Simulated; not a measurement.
Entries from a set of simulations; values are calculated unless marked as measured.

## A ladder of settings on TaC/ZrC superlattice along [110] (96 atoms)

The cell holds 96 atoms: 32 Ta, 48 C and 16 Zr. Its edges and angles: a = 8.912 Å, b = 6.302 Å, c = 19.500 Å, α = 90.0°, β = 90.0°, γ = 90.0°. It derives from TaC and ZrC. rock-salt lattice with in-plane constant 4.456 A; 4 periods of TaC and 2 of ZrC along [110], 2 x 2 in-plane cells; the two parts stretched along z by 1.0 and 1.0944; Ta and Zr shuffled within 5.0 A of one interface; not relaxed, displaced by a Gaussian of 0.02 A. Regions: TaC, 64 atoms (25 Ta, 32 C and 7 Zr); ZrC, 32 atoms (9 Zr, 16 C and 7 Ta). The structure's axis is c.

* method: Kohn-Sham DFT, PBE, PAW (set soft_2), plane waves (and 1 further level or step)
* program: unnamed code
* settings of one run: cutoff 420 eV, 2×2×1 k-mesh, Gaussian occupations, smearing width 0.025 eV
* cost: 4 runs, 12 min in all on 4 threads of Arm Neoverse V1, shared host (the runs of this entry)
* notes: The program’s warnings: slots ram shed. 6 levels are partly filled, by over 2 % (on the run’s k-points): no clear gap opens at this level. Levels of broken or missing bonds inside a gap of the host would look the same. The geometry was built by rule, was displaced at random and isn’t relaxed at this level: its force components are 0.58 eV/Å r.m.s. The host structure and its lattice constant were typed by rule, without a check against the phase diagram. Spin–orbit coupling is left out, which matters for the levels of the heavy elements.
* free energy per atom: -4134.1485 eV/atom
* density: 11.87 g/cm³
* pressure: 10.56 GPa
* r.m.s. force component: 0.5779 eV/Å
* wall time of the 4 DFT runs: 12 min

No finished run tests a higher cutoff or a denser k-mesh on its own, so convergence there is open, and in a cell without a clear gap sampling can be the largest error. Of the numerical variants, cutoff 250 eV (7.8 %) and Γ point alone (27 %) lie over 1 %. The change to dispersion D3(BJ)+ATM moves the forces by 4.2 meV/Å r.m.s. (0.73 %).

[Hosts, paths, dates, database ids (printed as entryN), source tags and the programs' standing remarks are cut or masked in the printed files.]
